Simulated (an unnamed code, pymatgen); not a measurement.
**What cell gives these lines?**

Radiation: neutrons of λ = 1.225 Å. One phase. Its formula is HfScAl4. Its calculated density is 5.18 g/cm³.

Calculated pattern (pymatgen): kinematic powder neutron diffraction, constant wavelength, bound coherent scattering lengths of natural elements, Lorentz factor 1/(sin² θ cos θ), nuclear scattering alone, isotropic B of 0.26 Å² (Hf), 0.44 Å² (Sc) and 0.47 Å² (Al). In this Laue class inequivalent planes fall at the same angle; a line is named by one strong member, which may differ between radiations. Listed are lines of intensity 2 or more between 0° and 50°.

2θ in degrees (relative intensity): 16.219 (8.5), 16.222 (26), 18.752 (6.4), 26.638 (61), 26.642 (61), 31.344 (50), 31.347 (100), 31.349 (50), 32.775 (7.1), 32.780 (21), 38.030 (3.0), 41.589 (4.1), 41.592 (4.1), 41.596 (8.2), 42.724 (2.4), 42.728 (2.4), 47.031 (20), 47.038 (41), 47.040 (20)

**Task.** Index the lines, give the cell and say what the absences tell of the space group.

The lines index on hexagonal axes, where 1/d² = 4(h² + hk + k²)/(3a²) + l²/c². Least squares over the listed lines gives 4/(3a²) = 0.047167 and 1/c² = 0.005894 Å⁻².

| 2θ (°) | 1/d² obs | hkl | 1/d² calc |
| --- | --- | --- | --- |
| 16.219 | 0.05304 | 003 | 0.05304 |
| 16.222 | 0.05306 | 101 | 0.05306 |
| 18.752 | 0.07075 | 012 | 0.07074 |
| 26.638 | 0.14146 | 104 | 0.14147 |
| 26.642 | 0.14151 | 110 | 0.14150 |
| 31.344 | 0.19451 | 015 | 0.19451 |
| 31.347 | 0.19454 | 113 | 0.19454 |
| 31.349 | 0.19457 | 021 | 0.19456 |
| 32.775 | 0.21217 | 006 | 0.21217 |
| 32.780 | 0.21224 | 202 | 0.21224 |
| 38.030 | 0.28296 | 024 | 0.28297 |
| 41.589 | 0.33596 | 107 | 0.33596 |
| 41.592 | 0.33601 | 205 | 0.33601 |
| 41.596 | 0.33607 | 211 | 0.33607 |
| 42.724 | 0.35368 | 116 | 0.35367 |
| 42.728 | 0.35374 | 122 | 0.35375 |
| 47.031 | 0.42435 | 018 | 0.42436 |
| 47.038 | 0.42447 | 214 | 0.42447 |
| 47.040 | 0.42451 | 300 | 0.42451 |

Cell: a = 5.3168 Å, c = 13.0259 Å; volume 318.9 Å³.

All indices obey -h+k+l=3n, so the lattice is rhombohedrally centred (R). The space group sets no further condition on zones or rows. Absences alone leave R3, R-3, R32, R3m and R-3m; intensities must choose among them.

Z = ρV/(1.6605 M) = 5.18 × 318.9/(1.6605 × 331.37) = 3.00, so Z = 3.

Structure used (HfScAl4, R3m (no. 160)):

| site | atom | x | y | z |
| --- | --- | --- | --- | --- |
| 3a | Hf | 0 | 0 | 0.2470 |
| 3a | Sc | 2/3 | 1/3 | 0.3304 |
| 9b | Al | 0.4998 | 0.9996 | 0.1221 |
| 3a | Al | 1/3 | 2/3 | 0.2886 |

A made-up structure: cell and coordinates come from a PBE relaxation of a made-up starting structure.

Measured cost of the runs behind these results (HfScAl4), all on 4 threads of AMD EPYC 9B45 (Zen 5), shared host:

| program | run | level | atoms | k-mesh | cutoff | wall time |
| --- | --- | --- | --- | --- | --- | --- |
| pymatgen | neutron powder pattern | – | – | – | – | 0.79 s |
| unnamed code | cell relaxation | PBE | 6 | 6×6×6 | 420 eV | 5.2 s |

[A formula made up here can match a known compound.]
